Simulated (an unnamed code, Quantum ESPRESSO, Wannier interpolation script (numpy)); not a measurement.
# 1 ML V on W(110), 1 substrate layers: anomalous Hall and Nernst conductivities from Wannier functions

Wanted: a Wannier model of 1 ML V on W(110), 1 substrate layers with spin–orbit coupling, checked against the run, and its Hall response.

Calculated with the unnamed code; PBEsol, plane waves, spinors with spin–orbit coupling; Wannier interpolation.

This is a report of a sequence of runs, with most program output left out.

## Step 1: The starting structure

The cell holds 2 atoms: 1 W and 1 V. Its edges and angles: a = 2.741 Å, b = 2.741 Å, c = 16.200 Å, α = 90.0°, β = 90.0°, γ = 109.5°. pseudomorphic film on a typed substrate lattice, hard-sphere layer spacings, unrelaxed, 14 A of vacuum. Vacuum lies along c.

 

## Step 2: SCF on spinors

Without spin–orbit coupling the anomalous Hall conductivity of a collinear magnet vanishes, so the run uses two-component states. It also sets the energy scale for the windows of the Wannier step. With the coupling on, the direction of the moments lowers the symmetry and decides which components may be finite. A path through the zone is solved too, as a test for the model.

Starting order: parallel moments, majority spin along (0.00, 0.00, 1.00).

Input file input.yaml:

```yaml
crystal:
  lattice:
    - [1.582345, -2.237774, 0.0]
    - [1.582345, 2.237774, 0.0]
    - [0.0, 0.0, 16.200497]
  atoms:
    - { symbol: W, position: [0.0, 0.0, 0.432086], spin: 1.0, spin_axis: [0.0, 0.0, 1.0] }
    - { symbol: V, position: [0.5, 0.5, 0.567914], spin: 1.5, spin_axis: [0.0, 0.0, 1.0] }
kpoints:
  mp_grid: { grid: [8, 8, 1] }
  band_path:
    path:
      - [0.0, 0.0, 0.0]
      - [0.5, -0.5, 0.0]
      - [0.6250000269, -0.3749999731, 0.0]
      - [0.3749999731, 0.3749999731, 0.0]
      - [0.0, 0.0, 0.0]
      - [0.5, 0.0, 0.0]
    npoints: 15
scf:
  occupations: { method: fermi_dirac, width: 0.05 }
  n_extra_bands: 27
  max_iter: 120
hamiltonian:
  xc: pbesol
  pseudopotentials: { kind: nc_fr }
magnetization:
  noncollinear: true
  spin_orbit: true
basis:
  ecutwfc: 910.0
output:
  write_bands: true
  eigenvalues: true
checkpoint:
  write: ck
```

Command:

```
$ dft run input.yaml --threads 2 --pin off --max-ram 6144MiB --backend cpu --events-out ev --progress --plain --runs-dir out
```

Elapsed: 3.1 min, on 2 threads of Arm Neoverse V2, shared host; peak memory 1.6 GiB.

Read from the output:

```
Fermi energy  : 1.697 eV
magnetization : 0.7995 μB
```

Spin moment about the atom, smooth weight 0.5 Å wide by atom:

```csv
atom,x (μB),y (μB),z (μB),size
W1,0.000,0.000,-0.027,0.027
V2,0.000,0.000,0.589,0.589
```

The largest moment ends at 0.59 μB, far under the largest typed one.

The cutoff lies under the one recommended for these potentials, to save time; total energies need not be converged at it.

## Step 3: Overlaps and projections

Hall sums need up to millions of k-points, far too many to solve directly. Wannier functions carry the Hamiltonian from a coarse mesh to any point. States in the frozen window are kept exactly on the mesh, and the wide outer window gives the s and p orbitals states to project on.

Trial orbitals: W 6s, W 6p, W 5d, V 4s, V 4p and V 3d (36 spinor functions). The windows are counted from the Fermi energy of the run before: outer to 38.0 eV above it, frozen to 3.0 eV.

input.yaml, the sections that differ from step 2:

```yaml
kpoints:
  mp_grid: { grid: [8, 8, 1] }
checkpoint:
  read: ck
  post_process_only: true
output:
  wannier:
    kmesh: [5, 5, 1]
    projections:
      - { species: W, l: s, shell: 6 }
      - { species: W, l: p, shell: 6 }
      - { species: W, l: d, shell: 5 }
      - { species: V, l: s, shell: 4 }
      - { species: V, l: p, shell: 4 }
      - { species: V, l: d, shell: 3 }
    seedname: w
    disentanglement:
      window: [-5.31, 39.7]
      frozen_window: [-5.31, 4.7]
      conv_tol: 1.0e-07
      mix: 1.0
    minimise: true
    conv_tol: 1.0e-05
    max_iter: 1500
    write_tb: true
    ahc: { kmesh: [20, 20, 1], sigma_tolerance_s_per_cm: 10.0 }
# crystal, scf, hamiltonian, magnetization, basis: as in step 2
```

Elapsed: 9.1 min, on 2 threads; peak memory 2.3 GiB.

Numbers from this step:

| Quantity | Value |
| --- | --- |
| gauge-invariant spread | 30.97 Å² |
| total spread | 35.04 Å² |
| line searches of the spread | 56 |
| subspace iterations | 510 |
| mean miss of frozen states between mesh points | 0.01257 eV |

w.ahc.toml

```text
mesh = [20, 20, 1]
sigma_tolerance_s_per_cm = 10.0
# the errors of sigma are of its sum over the zone: they say nothing of the Wannier model that is summed
dis_n_iter = 510
dis_converged = true
minimise_n_iter = 56
minimise_converged = true
minimise_end = "settled"
b_vectors_match_mmn = true
fermi_source = "both-meshes"

[[fermi]]
fermi_ev = 1.6977
sigma_source = "wannier-interpolation"
sigma_s_per_cm = [3.4632, 0.6661, 127.9475]

[fermi.scan]
fermi_ev = 1.6977
bz_sum = "stratified"
sigma_s_per_cm = [3.4632, 0.6661, 127.9475]
sigma_error_s_per_cm = [1.2891, 0.8123, 7.5694]
stratified_sigma_s_per_cm = [3.4632, 0.6661, 127.9475]
stratified_standard_error_s_per_cm = [1.2891, 0.8123, 7.5694]
near_crossing_error_s_per_cm = 9.5683
filled_states_min_max = [9, 13]
cells_refined = 35

[fermi.scan.terms_ang2]
omega_bar = [0.0000, 0.0001, -0.0043]
d_a = [-0.0163, -0.0032, 0.0163]
d_d = [0.0000, 0.0000, -0.6149]
```

The run warns that some states missed the solver's threshold; the test on the path below shows whether that reached the model.

## Step 4: Berry-phase sums

Now the model is summed over the zone. Several meshes show the convergence; the finer ones use the symmetry of the state to skip equivalent points.

A script picks the subspace from the projections, lowers the spread by a short descent, and takes spin and orbital operators from the orthonormalised projections. Pairs of states closer than 0.02 eV are damped in the spin and orbital sums (the key broadening serves the optics alone). Meshes are rounded to multiples of the Wannier mesh, and the results are averaged over the point group, which imposes its zeros and equalities. The tops of the windows are set anew from the energies on the Wannier mesh. The cell holds 16.2 Å along the normal, vacuum included. Logs give S/cm of that cell; tables and results give the sheet's conductance, and components with a current or field along the normal have no meaning. The axis is that of the majority spin, which the programs print as a positive magnetization.

Input file berry.in:

```
seed = w
model = projections
fermi_energy = 1.69740
temperature = 300
threads = 2
electrons = 11
moments = -0.000 0.000 -0.027  0.000 -0.000 0.589
meshes = 45 45 1  100 100 1  150 150 1
reduce_mesh = true
outer_window = -5.31 38.85
frozen_window = -5.31 4.70
subspace_iterations = 15
spread_steps = 150
start = atomic
broadening = 0.2
plane = -0.5 -0.5 -0.0  1 0 0  0 1 0
plane_points = 61
node_window = 0.2
node_mesh = 14
tight_binding_limit = true
bands_file = bands.tsv
path = 0 0 0  0.5 -0.5 0  0.62500003 -0.37499997 0  0.37499997 0.37499997 0  0 0 0  0.5 0 0
check_window = 1.5
```

Command:

```
$ python berry.py berry.in
```

Run time: 26 s. Hardware: 2 threads; peak memory 0.48 GiB.

The model's spin moment lies too far from the self-consistent one (limit: 5 % plus 0.06 μB), so its sums are not taken as properties.

Read from the output:

* least singular value of the projections: 0.05815
* miss along the path near the Fermi energy, r.m.s.: 0.01856 eV
* miss along the path near the Fermi energy, largest: 0.1238 eV

## Step 5: A second gauge

The Hall conductivity doesn't hang on the choice of functions if both span the same states, so a second set is a check.

Input file berry.in:

```
seed = w
model = tb_file
fermi_energy = 1.69740
temperature = 300
threads = 2
electrons = 11
moments = -0.000 0.000 -0.027  0.000 -0.000 0.589
meshes = 45 45 1  100 100 1
all_quantities = false
reduce_mesh = true
bands_file = bands.tsv
path = 0 0 0  0.5 -0.5 0  0.62500003 -0.37499997 0  0.37499997 0.37499997 0  0 0 0  0.5 0 0
check_window = 1.5
```

Command:

```
$ python berry.py berry.in
```

Elapsed: 3.2 s, on 2 threads; peak memory 0.12 GiB; 5.6 s of CPU time.

This step gave:

```
miss along the path near the Fermi energy, r.m.s. : 0.01250 eV
total spread                                      : 35.04 Å²
```

On the same mesh the Hall value goes from 0.227 to 0.385 e²/h, a change of 70 %, on a mesh that isn't converged, so noise and choice aren't told apart. The Nernst value goes from 0.70 to 1.6 nA/K.

## Step 6: Outcome

```yaml
hall_conductivities: none obtained
```

What this shows: No Hall value is taken from this chain: the model's moment is off, as told above.

[Logs and program files are shortened in this print: banners, set-up blocks, solver, clock and traceback lines can be left out without a mark of their own.]

[Logs are printed without paths, hosts, clocks, repeated set-up lines and the standing remarks that a program may print on its own settings, such as how far it seeks lower states.]

[Hosts, paths, dates, database ids (printed as entryN), source tags and the programs' standing remarks are cut or masked in the printed files.]

[Where a cell is said to come from a database of computed structures, the database is the Materials Project.]

[Lattice constants of own cells that a recipe calls measured were typed without a cited source.]

[This study's Quantum ESPRESSO runs used version 7.5.]
